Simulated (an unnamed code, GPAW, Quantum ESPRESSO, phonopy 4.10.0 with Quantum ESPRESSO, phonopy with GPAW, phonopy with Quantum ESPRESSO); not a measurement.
## SrSc (Pm-3m): zone-centre modes from displaced atoms

Wanted: relaxed cell and Γ modes of SrSc (Pm-3m), from more than one program.

Method: DFT LDA, scalar-relativistic, plane waves, JTH PAW pseudopotentials (first level), in Quantum ESPRESSO 7.5.

The structure was built from a prototype and need not be the compound's stable phase.

### Step 1. Set-up

It takes space group Pm-3m (No. 221, cubic). Conventional cell: a = 4.236 Å, b = 4.236 Å, c = 4.236 Å, α = 90.00°, β = 90.00°, γ = 90.00°. Nearest to Sc lie 8 Sr at 3.67 Å. Nearest to Sr lie 8 Sc at 3.67 Å. Farther neighbours are not listed.

### Step 2. A first look

A cheap run with smearing and empty bands tells whether the crystal has a gap, which sets the smearing width and the k meshes later on.

This step: DFT PBEsol, scalar-relativistic, plane waves, PAW; PAW set soft_1 (unnamed code).

The input, input.yaml:

```yaml
crystal:
  lattice:
    - [4.23582358, 0.0, 0.0]
    - [0.0, 4.23582358, 0.0]
    - [0.0, 0.0, 4.23582358]
  atoms:
    - { symbol: Sc, position: [0.0, 0.0, 0.0] }
    - { symbol: Sr, position: [0.5, 0.5, 0.5] }
kpoints:
  mp_grid: { grid: [4, 4, 4] }
hamiltonian:
  xc: pbesol
  pseudopotentials: { kind: paw, paw: { folder: soft_1 }, xc_functional: pbe }
scf:
  occupations: { method: gaussian, width: 0.1 }
output:
  forces: true
  stress: true
  eigenvalues: true
```

The run is started by

```sh
$ dft run input.yaml --threads 4 --pin off --max-ram 9216MiB --backend cpu --events-out ev --progress --plain --runs-dir out
```

Numbers of over 12 decimals in the logs are rounded to 6 here.

What it wrote:

```text
Engine: dft, aarch64-unknown-linux-gnu
Pseudopotentials: kind: paw
Pseudopotential: Sc, paw, valence charge 11, recommended cutoff 420 eV (normal), soft_1/Sc.paw
Pseudopotential: Sr, paw, valence charge 10, recommended cutoff 420 eV (normal), soft_1/Sr.paw
Functional definition: PBEsol
  exchange = pbesol_x
  correlation = pbesol_c
Crystal: 2 atoms, lattice volume = 76.000 Å³
Basis set: ecut = 420 eV, 1503 PW (Γ), exchange–correlation on 60×60×60 points (8 copies of the dense FFT grid, shifted against one another)
Bands: 15, of which v1, the nominal top of the filled ones, is band 11 counted from 1 (10 counted from 0)
Symmetry: 48 space group operations
Space group: Pm-3m (ITA 221), of the structure as read, at distance tolerance 4.2e-5 Å
k-points: 10 of 64
Non-local potential: Sc, projectors of the file, l = 0: 3, l = 1: 2, l = 2: 3, l = 3: 1
Non-local potential: Sr, projectors of the file, l = 0: 3, l = 1: 2, l = 2: 2
[...]
E_ewald      = -1365.692360
  E_core_change = 0.263373  (= ΣΔE_core)
  E_smearing   = -0.018125  (= −TS)
  E_closure    = 0.000000  (closes the sum)
  Σ components = -5602.690998   (vs F -5602.690998, Δ=0.00e0)
--- Forces (eV/Å), atoms counted from 1 ---
  atom   1  Sc     0.00000000    -0.00000000    -0.00000000
  atom   2  Sr    -0.00000000     0.00000000    -0.00000000
  max |Σ_I F_I| component: 7.23e-31 eV/Å
--- Stress (GPa, compression-positive) ---
       -2.450110       0.000000       0.000000
        0.000000      -2.450110       0.000000
        0.000000       0.000000      -2.450110
  P = ⅓ Tr σ = -2.4501 GPa (-24.501 kbar)
--- Band table (eV; the first three rows and the last of 10) ---
  k-point 0: bands = [... 7 lower, -10.9556, 2.2808, 5.8675, 5.8675, 7.6552, 7.6552, 7.6552, 9.6043]
  k-point 1: bands = [... 7 lower, -10.9508, 2.9335, 5.8577, 6.1919, 7.5315, 7.5315, 7.7630, 8.8530]
  k-point 2: bands = [... 7 lower, -10.9460, 4.5200, 4.6240, 6.7046, 7.4237, 7.4237, 7.8818, 8.2791]
  k-point 9: bands = [... 7 lower, -11.0583, 6.5438, 6.5438, 6.5438, 6.6037, 6.6037, 6.6037, 8.2529]
[key lines of the parts left out:]
SCF converged after 8 iterations
Free energy (F): -5602.690998 eV
Fermi energy:    6.527076 eV
```

Wall time 0.41 s (4 threads of Arm Neoverse V2, shared host); peak memory 0.31 GiB.

Worked out from the results:

- pressure: -2.450 GPa
- volume per atom: 38.00 Å³
- gap on the k-mesh: 0 eV

No gap opens on this mesh, so smearing is kept; the start stands at -2.5 GPa.

### Step 3. The level's own cell, Quantum ESPRESSO LDA

A level has its own equilibrium cell, which is sought here; levels that aren't relaxed below take the first one's cell. Plane waves with JTH PAW potentials: the basis doesn't move with the atoms and converges with the cutoff.

This step: DFT LDA, scalar-relativistic, plane waves, JTH PAW pseudopotentials (Quantum ESPRESSO 7.5).

The input, relax.py:

```python
import os
import numpy as np
from ase.io import read, write
from ase.calculators.espresso import Espresso, EspressoProfile
from ase.constraints import FixSymmetry
from ase.optimize import BFGS
from ase.filters import FrechetCellFilter

def calculator(label):
    return Espresso(profile=EspressoProfile(command='mpirun -n 4 pw.x -nk 4', pseudo_dir=os.path.abspath('pseudo')), directory=label,
                    pseudopotentials={'Sc': 'Sc.upf', 'Sr': 'Sr.upf'}, kpts=(10, 10, 10),
                    input_data=dict(ecutwfc=54.0, ecutrho=270.0, occupations='smearing', smearing='fd', degauss=0.00735, conv_thr=1e-10,
                                    mixing_beta=0.7, electron_maxstep=200, tprnfor=True, tstress=True, disk_io='none'))

atoms = read('POSCAR')
atoms.set_constraint(FixSymmetry(atoms, symprec=1e-3))
atoms.calc = calculator('relax')
opt = BFGS(FrechetCellFilter(atoms), trajectory='relax.traj')
if not opt.run(fmax=0.002, steps=80):
    raise RuntimeError('relaxation not converged')
print('cell', atoms.cell.cellpar().round(4), 'volume per atom', round(atoms.get_volume() / len(atoms), 4))
```

The input, POSCAR:

```
Sc Sr
 1.0000000000000000
     4.2358235799999999    0.0000000000000000    0.0000000000000000
     0.0000000000000000    4.2358235799999999    0.0000000000000000
     0.0000000000000000    0.0000000000000000    4.2358235799999999
 Sc  Sr 
   1   1
Direct
  0.0000000000000000  0.0000000000000000  0.0000000000000000
  0.5000000000000000  0.5000000000000000  0.5000000000000000
```

The run is started by

```sh
$ python relax.py
```

What it wrote:

```text
[clock times left out]
Step          Energy          fmax
BFGS:    0    -5526.171875        0.792073
BFGS:    1    -5526.197372        0.720942
BFGS:    2    -5526.304712        0.122515
BFGS:    3    -5526.307672        0.013414
BFGS:    4    -5526.307680        0.000443
cell [ 4.0072  4.0072  4.0072 90.     90.     90.    ] volume per atom 32.1723
```

The steps of the relaxation:

| step | energy less that of the first step (eV) | volume (Å³) |
| --- | --- | --- |
| 1 | 0.0000 | 76.00 |
| 2 | -0.0255 | 74.72 |
| 3 | -0.1328 | 62.91 |
| 4 | -0.1358 | 64.50 |
| 5 | -0.1358 | 64.34 |

| conventional cell, symmetrised | before | after | change |
| --- | --- | --- | --- |
| a (Å) | 4.236 | 4.007 | -5.4 % |
| b (Å) | 4.236 | 4.007 | -5.4 % |
| c (Å) | 4.236 | 4.007 | -5.4 % |
| volume (Å³/atom) | 38.00 | 32.17 | -15.3 % |

The relaxed structure:

```cif
data_structure
_symmetry_space_group_name_H-M 'P 1'
_symmetry_Int_Tables_number 1
_cell_length_a 4.0072
_cell_length_b 4.0072
_cell_length_c 4.0072
_cell_angle_alpha 90.000
_cell_angle_beta 90.000
_cell_angle_gamma 90.000
_cell_volume 64.34
loop_
_atom_site_label
_atom_site_type_symbol
_atom_site_fract_x
_atom_site_fract_y
_atom_site_fract_z
_atom_site_occupancy
Sc1 Sc 0.00000 0.00000 0.00000 1
Sr2 Sr 0.50000 0.50000 0.50000 1
```

Numbers from this step:

- volume per atom: 32.17 Å³

The cutoff is raised for this step, since the stress converges more slowly than the forces and a low one would shrink the cell.

### Step 4. Forces on displaced atoms, Quantum ESPRESSO LDA (own cell)

At the zone centre all cells move alike, so single atoms of the unit cell are moved, by 0.03 Å along the few directions that symmetry leaves unlike.

The input, forces.py:

```python
import os
import numpy as np
from ase.io import read, write
from ase.calculators.espresso import Espresso, EspressoProfile
from glob import glob

def calculator(label):
    return Espresso(profile=EspressoProfile(command='mpirun -n 4 pw.x -nk 4', pseudo_dir=os.path.abspath('pseudo')), directory=label,
                    pseudopotentials={'Sc': 'Sc.upf', 'Sr': 'Sr.upf'}, kpts=(10, 10, 10),
                    input_data=dict(ecutwfc=40.0, ecutrho=200.0, occupations='smearing', smearing='fd', degauss=0.00735, conv_thr=1e-10,
                                    mixing_beta=0.7, electron_maxstep=200, tprnfor=True, tstress=False, disk_io='none'))

forces = []
for name in sorted(glob('POSCAR-*')):
    atoms = read(name, format='vasp')
    atoms.calc = calculator(name.replace('POSCAR', 'disp'))
    forces.append(atoms.get_forces())
    print(name, 'energy', round(atoms.get_potential_energy(), 6), 'eV  largest force', round(float(abs(forces[-1]).max()), 5), 'eV/A', flush=True)
np.save('forces.npy', np.array(forces))
```

The input, POSCAR:

```
Sc Sr
 1.0000000000000000
     4.0071664000000009    0.0000000000000000    0.0000000000000000
     0.0000000000000000    4.0071664000000009    0.0000000000000000
     0.0000000000000000    0.0000000000000000    4.0071664000000009
 Sc  Sr 
   1   1
Direct
  0.0000000000000000  0.0000000000000000  0.0000000000000000
  0.5000000000000000  0.5000000000000000  0.5000000000000000
```

The input, displace.py:

```python
import phonopy
from phonopy.interface.calculator import read_crystal_structure, write_supercells_with_displacements

cell, info = read_crystal_structure('POSCAR', interface_mode='vasp')
ph = phonopy.Phonopy(cell, supercell_matrix=[1, 1, 1], primitive_matrix='P')
ph.generate_displacements(distance=0.03)
write_supercells_with_displacements('vasp', ph.supercell, ph.supercells_with_displacements)
ph.save('phonopy_disp.yaml')
print(len(ph.supercells_with_displacements), 'displaced supercells of', len(ph.supercell), 'atoms')
```

The run is started by

```sh
$ python displace.py
$ python forces.py
```

What it wrote:

```text
POSCAR-001 energy -5526.300183 eV  largest force 0.0854 eV/A
POSCAR-002 energy -5526.300183 eV  largest force 0.08546 eV/A
```

Hardware: 4 MPI ranks.

The largest force component is 0.085 eV/Å. The forces are taken at 40 Ry, well under the cutoff of the relaxation, so they carry a larger basis error.

### Step 5. Force constants by phonopy, Quantum ESPRESSO LDA (own cell)

Forces over shifts give the constants, symmetry fills in the rest, and the drift of the forces is removed so that the acoustic modes vanish at Γ.

The input, phonons.py:

```python
import numpy as np
import phonopy

ph = phonopy.load('phonopy_disp.yaml', produce_fc=False, is_nac=False)
f = np.load('forces.npy')
ph.forces = f - f.mean(axis=1, keepdims=True)
ph.produce_force_constants()
ph.symmetrize_force_constants()
ph.run_qpoints([[0, 0, 0]])
print('THz', np.round(ph.qpoints.frequencies[0], 3))
ph.set_irreps([0, 0, 0], degeneracy_tolerance=0.05)
ph.show_irreps()
```

The run is started by

```sh
$ python phonons.py
```

What it wrote:

```text
THz [-0.    0.    0.    4.84  4.84  4.84]

-------------------------------
  Irreducible representations
-------------------------------
q-point: [0. 0. 0.]
Point group: m-3m
Point group at q-point: m-3m

Original rotation matrices:

     1         2         3         4         5         6
 --------  --------  --------  --------  --------  --------
  1  0  0  -1  0  0   0 -1  0   0  1  0  -1  0  0   1  0  0
  0  1  0   0 -1  0   1  0  0  -1  0  0   0 -1  0   0  1  0
  0  0  1   0  0 -1   0  0  1   0  0 -1   0  0  1   0  0 -1

     7         8         9        10        11        12
 --------  --------  --------  --------  --------  --------
  0  1  0   0 -1  0   1  0  0  -1  0  0   0 -1  0   0  1  0
 -1  0  0   1  0  0   0 -1  0   0  1  0  -1  0  0   1  0  0
  0  0  1   0  0 -1   0  0 -1   0  0  1   0  0 -1   0  0  1

    13        14        15        16        17        18
 --------  --------  --------  --------  --------  --------
 -1  0  0   1  0  0   0  1  0   0 -1  0   0  0  1   0  0 -1
  0  1  0   0 -1  0   1  0  0  -1  0  0   1  0  0  -1  0  0
  0  0 -1   0  0  1   0  0 -1   0  0  1   0  1  0   0 -1  0

    19        20        21        22        23        24
 --------  --------  --------  --------  --------  --------
  0  0  1   0  0 -1   0  0  1   0  0 -1   0  0  1   0  0 -1
  0 -1  0   0  1  0  -1  0  0   1  0  0   0  1  0   0 -1  0
  1  0  0  -1  0  0   0 -1  0   0  1  0  -1  0  0   1  0  0

    25        26        27        28        29        30
 --------  --------  --------  --------  --------  --------
  0  0 -1   0  0  1   0  0 -1   0  0  1   0  0 -1   0  0  1
  1  0  0  -1  0  0   0 -1  0   0  1  0  -1  0  0   1  0  0
  0 -1  0   0  1  0  -1  0  0   1  0  0   0  1  0   0 -1  0

    31        32        33        34        35        36
 --------  --------  --------  --------  --------  --------
  0  0 -1   0  0  1   0  1  0   0 -1  0   1  0  0  -1  0  0
[...]
37        38        39        40        41        42
 --------  --------  --------  --------  --------  --------
[...]
43        44        45        46        47        48
 --------  --------  --------  --------  --------  --------
[...]
Transformation matrix:

 1.000  0.000  0.000
 0.000  1.000  0.000
 0.000  0.000  1.000

Rotation matrices after transformation matrix:

     E         i        C4        S4       C4^2       sgh
 --------  --------  --------  --------  --------  --------
[...]
C4        S4       C4^2       sgh       C2        sgd
 --------  --------  --------  --------  --------  --------
[...]
C4^2       sgh       C2        sgd       C3        S6
 --------  --------  --------  --------  --------  --------
[...]
C2        sgd       C3        S6        C4        S4
 --------  --------  --------  --------  --------  --------
[...]
C3        S6        C2        sgd       C3        S6
 --------  --------  --------  --------  --------  --------
[...]
C4        S4        C3        S6        C4        S4
 --------  --------  --------  --------  --------  --------
[...]
0  1  0   0 -1  0   0  0  1   0  0 -1   0  0  1   0  0 -1
  1  0  0  -1  0  0   1  0  0  -1  0  0   0 -1  0   0  1  0

    C3        S6        C2        sgd       C3        S6
 --------  --------  --------  --------  --------  --------
  0 -1  0   0  1  0  -1  0  0   1  0  0   0 -1  0   0  1  0
  0  0  1   0  0 -1   0  0  1   0  0 -1   0  0 -1   0  0  1
 -1  0  0   1  0  0   0  1  0   0 -1  0   1  0  0  -1  0  0

    C2        sgd       C3        S6        C4        S4
 --------  --------  --------  --------  --------  --------
 -1  0  0   1  0  0   0  1  0   0 -1  0   1  0  0  -1  0  0
  0  0 -1   0  0  1   0  0 -1   0  0  1   0  0 -1   0  0  1
  0 -1  0   0  1  0  -1  0  0   1  0  0   0  1  0   0 -1  0

Character table:

  1 (  -0.000): T1u
    ( 3,   0.0) ( 3, 180.0) ( 1,   0.0) ( 1, 180.0) ( 1, 180.0) ( 1,   0.0)
    ( 1,   0.0) ( 1, 180.0) ( 1, 180.0) ( 1,   0.0) ( 1, 180.0) ( 1,   0.0)
    ( 1, 180.0) ( 1,   0.0) ( 1, 180.0) ( 1,   0.0) ( 0,   0.0) ( 0,   0.0)
    ( 1, 180.0) ( 1,   0.0) ( 0,   0.0) ( 0,   0.0) ( 1,   0.0) ( 1, 180.0)
    ( 0,   0.0) ( 0,   0.0) ( 1, 180.0) ( 1,   0.0) ( 0,   0.0) ( 0,   0.0)
    ( 1,   0.0) ( 1, 180.0) ( 0,   0.0) ( 0,   0.0) ( 1,   0.0) ( 1, 180.0)
    ( 0,   0.0) ( 0,   0.0) ( 1, 180.0) ( 1,   0.0) ( 0,   0.0) ( 0,   0.0)
    ( 1, 180.0) ( 1,   0.0) ( 0,   0.0) ( 0,   0.0) ( 1,   0.0) ( 1, 180.0)

  4 (   4.840): T1u
    ( 3,   0.0) ( 3, 180.0) ( 1,   0.0) ( 1, 180.0) ( 1, 180.0) ( 1,   0.0)
    ( 1,   0.0) ( 1, 180.0) ( 1, 180.0) ( 1,   0.0) ( 1, 180.0) ( 1,   0.0)
    ( 1, 180.0) ( 1,   0.0) ( 1, 180.0) ( 1,   0.0) ( 0,   0.0) ( 0,   0.0)
    ( 1, 180.0) ( 1,   0.0) ( 0,   0.0) ( 0,   0.0) ( 1,   0.0) ( 1, 180.0)
    ( 0,   0.0) ( 0,   0.0) ( 1, 180.0) ( 1,   0.0) ( 0,   0.0) ( 0,   0.0)
    ( 1,   0.0) ( 1, 180.0) ( 0,   0.0) ( 0,   0.0) ( 1,   0.0) ( 1, 180.0)
    ( 0,   0.0) ( 0,   0.0) ( 1, 180.0) ( 1,   0.0) ( 0,   0.0) ( 0,   0.0)
    ( 1, 180.0) ( 1,   0.0) ( 0,   0.0) ( 0,   0.0) ( 1,   0.0) ( 1, 180.0)
```

Worked out from the results:

| Property | Result |
| --- | --- |
| highest optical zone-centre mode (no LO-TO term) | 161.4 cm⁻¹ |
| lowest optical zone-centre mode | 161.4 cm⁻¹ |

No LO-TO term; unit eigenvectors of the mass-weighted matrix. The modes at Γ (shares of kinetic energy by element, %):

| mode | frequency (cm⁻¹) | symmetry | Sc % | Sr % |
| --- | --- | --- | --- | --- |
| 1 | 0.0 | T1u | 34 | 66 |
| 2 | 0.0 | T1u | 34 | 66 |
| 3 | 0.0 | T1u | 34 | 66 |
| 4 | 161.4 | T1u | 66 | 34 |
| 5 | 161.4 | T1u | 66 | 34 |
| 6 | 161.4 | T1u | 66 | 34 |

Displacements in mode 4 (161.4 cm⁻¹), the largest set to 1:
```
Sc1  0.00  1.00  0.00
Sr2  0.00 -0.51  0.00
```

The lowest optical mode at Γ lies at 161 cm⁻¹.

### Step 6. The level's own cell, GPAW LDA

A level has its own equilibrium cell, which is sought here; levels that aren't relaxed below take the first one's cell. Plane waves don't move with the atoms and converge with the cutoff; the PAW setups add fixed atomic parts.

This step: DFT LDA, scalar-relativistic, plane waves, GPAW PAW setups (GPAW 26.7.0).

The input, relax.py:

```python
import os
import numpy as np
from ase.io import read, write
from gpaw import GPAW, PW, FermiDirac
from ase.constraints import FixSymmetry
from ase.optimize import BFGS
from ase.filters import FrechetCellFilter

def calculator(label):
    return GPAW(mode=PW(650), xc='LDA', kpts={'size': (10, 10, 10), 'gamma': True}, occupations=FermiDirac(0.1),
                convergence={'forces': 1e-4, 'density': 1e-7}, maxiter=200, txt=label + '.txt')

atoms = read('POSCAR')
atoms.set_constraint(FixSymmetry(atoms, symprec=1e-3))
atoms.calc = calculator('relax')
opt = BFGS(FrechetCellFilter(atoms), trajectory='relax.traj')
if not opt.run(fmax=0.002, steps=80):
    raise RuntimeError('relaxation not converged')
print('cell', atoms.cell.cellpar().round(4), 'volume per atom', round(atoms.get_volume() / len(atoms), 4))
```

POSCAR is that of step 4.

The run is started by

```sh
$ mpirun -n 4 gpaw python relax.py
```

What it wrote:

```text
[clock times left out]
Step          Energy          fmax
BFGS:    0       -6.356996        0.043081
BFGS:    1       -6.357075        0.038043
BFGS:    2       -6.357393        0.000219
cell [ 4.0177  4.0177  4.0177 90.     90.     90.    ] volume per atom 32.4273
cell [ 4.0177  4.0177  4.0177 90.     90.     90.    ] volume per atom 32.4273
cell [ 4.0177  4.0177  4.0177 90.     90.     90.    ] volume per atom 32.4273
cell [ 4.0177  4.0177  4.0177 90.     90.     90.    ] volume per atom 32.4273
```

Step by step:

| step | energy less that of the first step (eV) | volume (Å³) |
| --- | --- | --- |
| 1 | 0.0000 | 64.34 |
| 2 | -0.0001 | 64.40 |
| 3 | -0.0004 | 64.85 |

| conventional cell, symmetrised | before | after | change |
| --- | --- | --- | --- |
| a (Å) | 4.007 | 4.018 | +0.3 % |
| b (Å) | 4.007 | 4.018 | +0.3 % |
| c (Å) | 4.007 | 4.018 | +0.3 % |
| volume (Å³/atom) | 32.17 | 32.43 | +0.8 % |

The relaxed structure:

```
Sc Sr
1.0
     4.01772    0.00000    0.00000
     0.00000    4.01772    0.00000
     0.00000    0.00000    4.01772
Sc Sr
1 1
Direct
  0.00000 0.00000 0.00000
  0.50000 0.50000 0.50000
```

Numbers from this step:

```
volume per atom : 32.43 Å³
```

Its volume is 0.8 % above that of the first level. The cutoff is raised for this step, since the stress converges more slowly than the forces and a low one would shrink the cell.

### Step 7. Forces on displaced atoms, GPAW LDA (own cell)

The input, forces.py:

```python
import os
import numpy as np
from ase.io import read, write
from gpaw import GPAW, PW, FermiDirac
from glob import glob
from ase.parallel import parprint, world

def calculator(label):
    return GPAW(mode=PW(500), xc='LDA', kpts={'size': (10, 10, 10), 'gamma': True}, occupations=FermiDirac(0.1),
                convergence={'forces': 1e-4, 'density': 1e-7}, maxiter=200, txt=label + '.txt')

forces = []
for name in sorted(glob('POSCAR-*')):
    atoms = read(name, format='vasp')
    atoms.calc = calculator(name.replace('POSCAR', 'disp'))
    forces.append(atoms.get_forces())
    parprint(name, 'energy', round(atoms.get_potential_energy(), 6), 'eV  largest force', round(float(abs(forces[-1]).max()), 5), 'eV/A', flush=True)
if world.rank == 0:
    np.save('forces.npy', np.array(forces))
```

The input, POSCAR:

```
Sc Sr
 1.0000000000000000
     4.0177242000000000    0.0000000000000000    0.0000000000000000
     0.0000000000000000    4.0177242000000000    0.0000000000000000
     0.0000000000000000    0.0000000000000000    4.0177242000000000
 Sc  Sr 
   1   1
Direct
  0.0000000000000000  0.0000000000000000  0.0000000000000000
  0.5000000000000000  0.5000000000000000  0.5000000000000000
```

displace.py is that of step 4.

The run is started by

```sh
$ python displace.py
$ mpirun -n 4 gpaw python forces.py
```

What it wrote:

```text
POSCAR-001 energy -6.286639 eV  largest force 0.08506 eV/A
POSCAR-002 energy -6.286639 eV  largest force 0.08506 eV/A
```

Numbers from this step:

```
net force left over, by displaced cell : 0, 0 eV/Å
```

The largest force component is 0.085 eV/Å.

(Part 1 of 2 ends here.)

[Host names and launcher messages were left out of these logs when they were recorded.]

[Logs are printed without paths, hosts, clocks, repeated set-up lines and the standing remarks that a program may print on its own settings, such as how far it seeks lower states.]

[Hosts, paths, dates, database ids (printed as entryN), source tags and the programs' standing remarks are cut or masked in the printed files.]
